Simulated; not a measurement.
## LuAlH6 (built on the sites of a database entry of LaAlH6): converging a phonon calculation

How do the frequencies of LuAlH6 (built on the sites of a database entry of LaAlH6) move with q mesh, k mesh and cutoff?

Method: DFT LDA, scalar-relativistic, plane waves, PAW.

Report form: the programs' logs are mostly left out.

The structure was built from a prototype and need not be the compound's stable phase.

## 1. The starting structure

Symmetry: R-3m, No. 166, trigonal system. Conventional cell: a = 6.016 Å, b = 6.016 Å, c = 5.794 Å, α = 90.00°, β = 90.00°, γ = 120.00°. Nearest to Lu lie 12 H at 2.17 to 2.22 Å. Al has 6 H at 1.71 Å nearest. H has 1 Al at 1.71 Å and 3 H at 1.87 to 2.19 Å and 2 Lu at 2.17 to 2.22 Å nearest. Farther neighbours are not listed.

## 2. Relaxing to small forces for the phonons

The k mesh is raised to 9×9×9 since a zone-centre run on the first mesh warned that it was too coarse for the force constants, and the cell is relaxed again on it.

Input file input.yaml:

```yaml
crystal:
  lattice:
    - [3.0081363855, 1.7367499893, 1.9311747207]
    - [-3.0081363855, 1.7367499893, 1.9311747207]
    - [0.0, -3.4734950665, 1.9311791382]
  atoms:
    - { symbol: Lu, position: [0.5, 0.5, 0.5] }
    - { symbol: Al, position: [0.0, 0.0, 0.0] }
    - { symbol: H, position: [0.9403463437, 0.3154872956, 0.3154872956] }
    - { symbol: H, position: [0.3154872956, 0.9403463437, 0.3154872956] }
    - { symbol: H, position: [0.3154872956, 0.3154872956, 0.9403463437] }
    - { symbol: H, position: [0.0596536563, 0.6845127044, 0.6845127044] }
    - { symbol: H, position: [0.6845127044, 0.0596536563, 0.6845127044] }
    - { symbol: H, position: [0.6845127044, 0.6845127044, 0.0596536563] }
kpoints:
  mp_grid: { grid: [9, 9, 9] }
hamiltonian:
  xc: lda
scf:
  occupations: { method: fixed }
output:
  forces: true
  stress: true
  eigenvalues: true
relax:
  adjacent_minimum: "off"
  f_tol: 0.001
  max_steps: 60
  cell: { stress_tol: 0.01 }
```

The run is started by

```
$ dft run input.yaml --threads 4 --pin off --max-ram 14336MiB --backend cpu --events-out ev --progress --plain --runs-dir out
```

It took 6.7 s on 4 threads of Intel Xeon 6975P-C (Granite Rapids), shared host; peak memory 0.52 GiB.

Little changed from the start: no atom moved by 0.005 Å and no cell edge by 0.1 %.

This step gave:

```yaml
pressure: 0.001538 GPa
gap_on_the_k_mesh: 1.675 eV
volume_per_atom: 7.565 Å³
direct_gap_on_mesh: 2.531 eV
```

The largest force component left is 0.37 meV/Å and the pressure is 0.002 GPa, within the tolerances set. The cell now holds 7.56 Å³/atom.

## 3. Response at finite wavevector

Stability and thermal properties need the whole zone. Linear response on a 3×3×3 q mesh gives force constants as far as a supercell of that size would, and the tensors from the zone-centre run are typed in so that the long-range dipole term is interpolated apart.

Input file input.yaml:

```yaml
crystal:
  lattice:
    - [3.00800554, 1.7366744453, 1.9308137807]
    - [-3.00800554, 1.7366744453, 1.9308137807]
    - [0.0, -3.4733439794, 1.9308181981]
  atoms:
    - { symbol: Lu, position: [0.5, 0.5, 0.5] }
    - { symbol: Al, position: [0.0, 0.0, 0.0] }
    - { symbol: H, position: [0.9403584881, 0.3155379827, 0.3155379827] }
    - { symbol: H, position: [0.3155379827, 0.9403584881, 0.3155379827] }
    - { symbol: H, position: [0.3155379827, 0.3155379827, 0.9403584881] }
    - { symbol: H, position: [0.0596415119, 0.6844620173, 0.6844620173] }
    - { symbol: H, position: [0.6844620173, 0.0596415119, 0.6844620173] }
    - { symbol: H, position: [0.6844620173, 0.6844620173, 0.0596415119] }
kpoints:
  mp_grid: { grid: [9, 9, 9] }
hamiltonian:
  xc: lda
scf:
  occupations: { method: fixed }
output:
  eigenvalues: true
phonons:
  method: dfpt
  qmesh: [3, 3, 3]
  temperatures: { t_max: 1000, t_step: 50 }
  qpath:
    path:
      - [[0.0, 0.0, 0.0], [0.5, 0.0, 0.0], [0.5, -0.5, 0.5], [0.37267946, -0.62732054, 0.37267946]]
      - [[0.37267946, 0.37267946, 0.37267946], [0.0, 0.0, 0.0], [0.5, -0.5, 0.0]]
    npoints: 10
  non_analytic_term:
    high_frequency_dielectric_tensor: [[8.5304, 0.0, 0.0], [0.0, 8.5304, 0.0], [0.0, 0.0, 8.2068]]
    born_effective_charges:
      - { species: Lu, tensor: [[4.353, 0.0, 0.0], [0.0, 4.353, 0.0], [0.0, 0.0, 3.8795]] }
      - { species: Al, tensor: [[2.2032, 0.0, 0.0], [0.0, 2.2032, 0.0], [0.0, 0.0, 2.7314]] }
      - { species: H, tensor: [[-1.3364, -0.4221, -0.1504], [-0.4221, -0.849, -0.0868], [-0.1853, -0.107, -1.1018]] }
      - { species: H, tensor: [[-1.3364, 0.4221, 0.1504], [0.4221, -0.849, -0.0868], [0.1853, -0.107, -1.1018]] }
      - { species: H, tensor: [[-0.6053, 0.0, 0.0], [0.0, -1.5801, 0.1737], [0.0, 0.214, -1.1018]] }
      - { species: H, tensor: [[-1.3364, -0.4221, -0.1504], [-0.4221, -0.849, -0.0868], [-0.1853, -0.107, -1.1018]] }
      - { species: H, tensor: [[-1.3364, 0.4221, 0.1504], [0.4221, -0.849, -0.0868], [0.1853, -0.107, -1.1018]] }
      - { species: H, tensor: [[-0.6053, 0.0, 0.0], [0.0, -1.5801, 0.1737], [0.0, 0.214, -1.1018]] }
    source: "zone-centre run at this cell"
```

The job ended after 8.7 min (4 threads; peak memory 2.6 GiB; 34 min of CPU time).

This step gave:

```yaml
sum_rule_residual_before_enforcement: 3.03e-5 eV/Å²
lowest_frequency_on_the_path: -295.4 cm⁻¹
point_group: -3m
highest_frequency_on_the_path_or_at_a_solved_wavevector: 1725 cm⁻¹
highest_optical_mode_at_the_zone_centre_no_lo_to_term: 1725 cm⁻¹
lowest_optical_zone_centre_mode: -295.4 cm⁻¹
lowest_mode_on_the_q_mesh_acoustic_modes_at_gamma_apart: -295.4 cm⁻¹
```

Frequencies (cm⁻¹) solved at each irreducible wavevector; negative means imaginary. Frequencies by wavevector, by row:

```tsv
q in reciprocal lattice units	star	mode 1	mode 2	mode 3	mode 4	mode 22	mode 23	mode 24
0 0 0	1	-295.4	0	0	0	1596	1596	1725
0 0 0.3333	6	59.5	73	118.9	185.5	1609	1670	1708
0 0.3333 0.3333	6	77.4	82	122	215.2	1586	1666	1710
0 0.3333 -0.3333	6	73.2	75	96.5	175.7	1611	1657	1711
0.3333 0.3333 0.3333	2	91.2	96.6	96.6	231.6	1589	1676	1697
0.3333 0.3333 -0.3333	6	94.4	97.9	118.8	221.9	1595	1639	1718
```

Interpolated from a 3×3×3 q mesh, with the LO-TO term (at Γ the limit along the path; where Γ stands inside the path, tables give the limit on arrival). Phonon branches along the path, in cm⁻¹:

```tsv
point	branch 1	branch 2	branch 3	branch 4	branch 21	branch 22	branch 23	branch 24
Γ	-295	0	0	0	1596	1596	1598	1725
halfway	29	63	85	99	1556	1605	1656	1715
L	65	80	134	210	1568	1612	1686	1696
halfway	90	92	130	218	1568	1595	1643	1717
T	113	113	130	238	1548	1548	1649	1721
halfway	110	110	117	233	1562	1562	1655	1716
P0	95	103	103	229	1580	1580	1670	1703
jump to P2	95	103	103	229	1580	1580	1670	1703
halfway	67	67	114	127	1608	1608	1648	1710
Γ	-295	0	0	0	1596	1596	1598	1725
halfway	54	69	93	167	1574	1624	1655	1714
F	76	93	94	182	1573	1584	1652	1709
```

Symmetry leaves 6 wavevectors to solve. The lowest mode among them, the acoustic zeros apart, lies at Γ and is imaginary, 295.4i cm⁻¹, so the energy falls along it.

## 4. Another q mesh, k-mesh 10×10×10, q mesh 2×2×2

The q mesh is changed to 2×2×2, to see how far the force constants must reach; the k mesh is 10×10×10, against 9×9×9 in the base run, so that the q mesh divides it.

input.yaml: that of step 3 with these lines changed.

```diff
@@ -15,3 +15,3 @@
 kpoints:
-  mp_grid: { grid: [9, 9, 9] }
+  mp_grid: { grid: [10, 10, 10] }
 hamiltonian:
@@ -24,3 +24,3 @@
   method: dfpt
-  qmesh: [3, 3, 3]
+  qmesh: [2, 2, 2]
   temperatures: { t_max: 1000, t_step: 50 }
```

The job ended after 3.7 min (4 threads; peak memory 2 GiB; 14 min of CPU time).

This step gave:

* gap on the k-mesh: 1.635 eV
* sum-rule residual before enforcement: 2.21e-4 eV/Å²
* lowest frequency on the path: -295.3 cm⁻¹
* highest frequency on the path or at a solved wavevector: 1732 cm⁻¹
* lowest optical zone-centre mode: -295.3 cm⁻¹
* lowest mode on the q mesh (acoustic modes at Γ apart): -295.3 cm⁻¹

Frequencies (cm⁻¹) solved at each irreducible wavevector; negative means imaginary. Frequencies by wavevector, by row:

```tsv
q in reciprocal lattice units	star	mode 1	mode 2	mode 3	mode 4	mode 22	mode 23	mode 24
0 0 0	1	-295.3	0	0	0	1596	1596	1725
0 0 -0.5	3	65.3	78	133.8	210.1	1612	1686	1696
0 -0.5 -0.5	3	77.4	87.1	91.1	182.6	1583	1648	1715
-0.5 -0.5 -0.5	1	107.2	107.2	126.5	238.1	1553	1652	1715
```

Interpolated from a 2×2×2 q mesh, rough between the solved points, with the LO-TO term (at Γ the limit along the path; where Γ stands inside the path, tables give the limit on arrival). The phonon branches at the labelled points (cm⁻¹):

```tsv
point	branch 1	branch 2	branch 3	branch 4	branch 21	branch 22	branch 23	branch 24
Γ	-295	0	0	0	1596	1596	1598	1725
halfway	-57	61	85	100	1557	1605	1658	1715
L	65	78	134	210	1569	1612	1686	1696
halfway	83	91	125	217	1571	1594	1628	1732
T	107	107	126	238	1553	1553	1652	1715
halfway	106	106	116	233	1561	1561	1659	1710
P0	97	100	100	231	1573	1573	1676	1695
jump to P2	97	100	100	231	1573	1573	1676	1695
halfway	68	68	122	154	1593	1593	1630	1726
Γ	-295	0	0	0	1596	1596	1598	1725
halfway	66	70	94	166	1574	1624	1674	1703
F	77	87	91	183	1581	1583	1648	1715
```

The highest branch reaches 1732 cm⁻¹ on this path, between L and T. A branch goes imaginary (drawn negative), down to -295 cm⁻¹ at Γ, so this structure is not a minimum of the harmonic energy.

## 5. Another k mesh, k-mesh 4×4×4, q mesh 2×2×2

The k mesh is changed to 4×4×4 on a small fixed q mesh, to find the coarsest that serves.

input.yaml, the sections that differ from step 4:

```yaml
kpoints:
  mp_grid: { grid: [4, 4, 4] }
phonons:
  method: dfpt
  dielectric: true
  rigid_motions: translations
  qmesh: [2, 2, 2]
  temperatures: { t_max: 1000, t_step: 50 }
  qpath:
    path:
      - [[0.0, 0.0, 0.0], [0.5, 0.0, 0.0], [0.5, -0.5, 0.5], [0.37267946, -0.62732054, 0.37267946]]
      - [[0.37267946, 0.37267946, 0.37267946], [0.0, 0.0, 0.0], [0.5, -0.5, 0.0]]
    npoints: 10
# crystal, hamiltonian, scf, output: as in step 4
```

It took 32 s on 4 threads; peak memory 0.69 GiB.

The run finished; it serves as a test, and its numbers are not taken as the result.

## 6. Another k mesh, k-mesh 6×6×6, q mesh 2×2×2

The k mesh is changed to 6×6×6 on a small fixed q mesh, to find the coarsest that serves.

input.yaml: that of step 5 with these lines changed.

```diff
@@ -15,3 +15,3 @@
 kpoints:
-  mp_grid: { grid: [4, 4, 4] }
+  mp_grid: { grid: [6, 6, 6] }
 hamiltonian:
```

Wall time 73 s (4 threads); peak memory 1 GiB; 4.6 min of CPU time.

The highest optical mode at the zone centre (no LO-TO term) is 1725.8 cm⁻¹, +0.4 cm⁻¹ against the base run.

The log warns of the k mesh: “the force constants stand on the 6×6×6 k-mesh, whose period is 10.67 times the interband length at k = (0.0000, -0.5000, -0.5000), direct gap 2.715 eV, under 14: take them and everything formed from them as unconverged”.

## 7. Another k mesh, k-mesh 8×8×8, q mesh 2×2×2

The k mesh is changed to 8×8×8 on a small fixed q mesh, to find the coarsest that serves.

input.yaml: that of step 6 with these lines changed.

```diff
@@ -15,3 +15,3 @@
 kpoints:
-  mp_grid: { grid: [6, 6, 6] }
+  mp_grid: { grid: [8, 8, 8] }
 hamiltonian:
```

Run time: 2.5 min. Hardware: 4 threads; peak memory 1.7 GiB; 9.5 min of CPU time.

The highest optical mode at the zone centre (no LO-TO term) is 1725.5 cm⁻¹, +0.1 cm⁻¹ against the base run.

The log warns of the k mesh: “the force constants stand on the 8×8×8 k-mesh, whose period is 12.53 times the interband length at k = (0.0000, -0.5000, -0.5000), direct gap 2.716 eV, under 14: take them and everything formed from them as unconverged”.

## 8. Another cutoff, cutoff 170 eV, k-mesh 10×10×10

The cutoff is set to 170 eV on a small fixed q mesh.

input.yaml: that of step 7 with these lines changed.

```diff
@@ -15,3 +15,3 @@
 kpoints:
-  mp_grid: { grid: [8, 8, 8] }
+  mp_grid: { grid: [10, 10, 10] }
 hamiltonian:
@@ -24,4 +24,2 @@
   method: dfpt
-  dielectric: true
-  rigid_motions: translations
   qmesh: [2, 2, 2]
@@ -33 +31,3 @@
     npoints: 10
+basis:
+  ecutwfc: 170
```

Wall time 2.1 min (4 threads); peak memory 1.6 GiB.

The run finished; it serves as a test, and its numbers are not taken as the result.

## 9. Another cutoff, cutoff 230 eV, k-mesh 10×10×10

The cutoff is set to 230 eV on a small fixed q mesh.

input.yaml: that of step 8 with these lines changed.

```diff
@@ -32,2 +32,2 @@
 basis:
-  ecutwfc: 170
+  ecutwfc: 230
```

It took 1.8 min on 4 threads; peak memory 1.4 GiB.

The run finished; it serves as a test, and its numbers are not taken as the result.

## 10. Another cutoff, cutoff 290 eV, k-mesh 10×10×10

The cutoff is set to 290 eV on a small fixed q mesh.

input.yaml: that of step 9 with these lines changed.

```diff
@@ -32,2 +32,2 @@
 basis:
-  ecutwfc: 230
+  ecutwfc: 290
```

Wall time 2.5 min (4 threads); peak memory 1.5 GiB.

The run finished; it serves as a test, and its numbers are not taken as the result.

## 11. Another cutoff, cutoff 360 eV, k-mesh 10×10×10

The cutoff is set to 360 eV on a small fixed q mesh.

input.yaml: that of step 10 with these lines changed.

```diff
@@ -32,2 +32,2 @@
 basis:
-  ecutwfc: 290
+  ecutwfc: 360
```

It took 3.4 min on 4 threads; peak memory 1.8 GiB; 13 min of CPU time.

The highest optical mode at the zone centre (no LO-TO term) is 1725.0 cm⁻¹, -0.3 cm⁻¹ against the base run.

## 12. Another cutoff, cutoff 550 eV, k-mesh 10×10×10

The cutoff is set to 550 eV on a small fixed q mesh.

input.yaml: that of step 11 with these lines changed.

```diff
@@ -32,2 +32,2 @@
 basis:
-  ecutwfc: 360
+  ecutwfc: 550
```

Elapsed: 5.6 min, on 4 threads; peak memory 2.8 GiB; 22 min of CPU time.

The highest optical mode at the zone centre (no LO-TO term) is 1724.7 cm⁻¹, -0.7 cm⁻¹ against the base run.

## 13. Summary of results

| Property | Result |
| --- | --- |
| highest optical mode at the zone centre (no LO-TO term), k-mesh 4×4×4 | 1730 cm⁻¹ |
| highest optical mode at the zone centre (no LO-TO term), k-mesh 6×6×6 | 1726 cm⁻¹ |
| highest optical mode at the zone centre (no LO-TO term), k-mesh 8×8×8 | 1725 cm⁻¹ |
| highest optical mode at the zone centre (no LO-TO term), cutoff 170 eV | 1708 cm⁻¹ |
| highest optical mode at the zone centre (no LO-TO term), cutoff 230 eV | 1766 cm⁻¹ |
| highest optical mode at the zone centre (no LO-TO term), cutoff 290 eV | 1740 cm⁻¹ |
| highest optical mode at the zone centre (no LO-TO term), cutoff 360 eV | 1725 cm⁻¹ |
| highest optical mode at the zone centre (no LO-TO term), cutoff 550 eV | 1725 cm⁻¹ |

**Reading.** The base run has imaginary modes (down to 295i cm⁻¹), and the series also tests whether they stay. Over the whole q mesh series, coarse runs included, the lowest frequency on the path runs from -295.4 to -295.3 cm⁻¹; from 2×2×2 on it stays within 0.1 cm⁻¹ of the finest run (3×3×3), against a tolerance of 3.0. The k mesh changes along this series too, so part of the change is its. Over the whole k mesh series, coarse runs included, the lowest mode on the q mesh (acoustic modes at Γ apart) runs from -316.4 to -295.8 cm⁻¹; from 6×6×6 on all solved modes stay within 3.6 cm⁻¹ of the finest run (8×8×8), against a tolerance of 17.3. Over the whole cutoff series, coarse runs included, the lowest mode on the q mesh (acoustic modes at Γ apart) runs from -351.3 to -294.1 cm⁻¹; from 360 eV on all solved modes stay within 3.5 cm⁻¹ of the finest run (550 eV), against a tolerance of 17.2. All runs share the cell relaxed at the base settings, which is not exactly at rest under another k mesh or cutoff. The program warns that the interpolation holds no quadrupole term, so branches close to Γ can be off in this crystal. Spin-orbit coupling is left out, which can matter for the heavy elements here. The starting cell was built on a prototype and not taken from a measurement, so the phase need not exist. These are harmonic frequencies at zero temperature: anharmonic shifts, linewidths and thermal expansion are left out.

[Logs are printed without paths, hosts, clocks, repeated set-up lines and the standing remarks that a program may print on its own settings, such as how far it seeks lower states.]

[Hosts, paths, dates, database ids (printed as entryN), source tags and the programs' standing remarks are cut or masked in the printed files.]
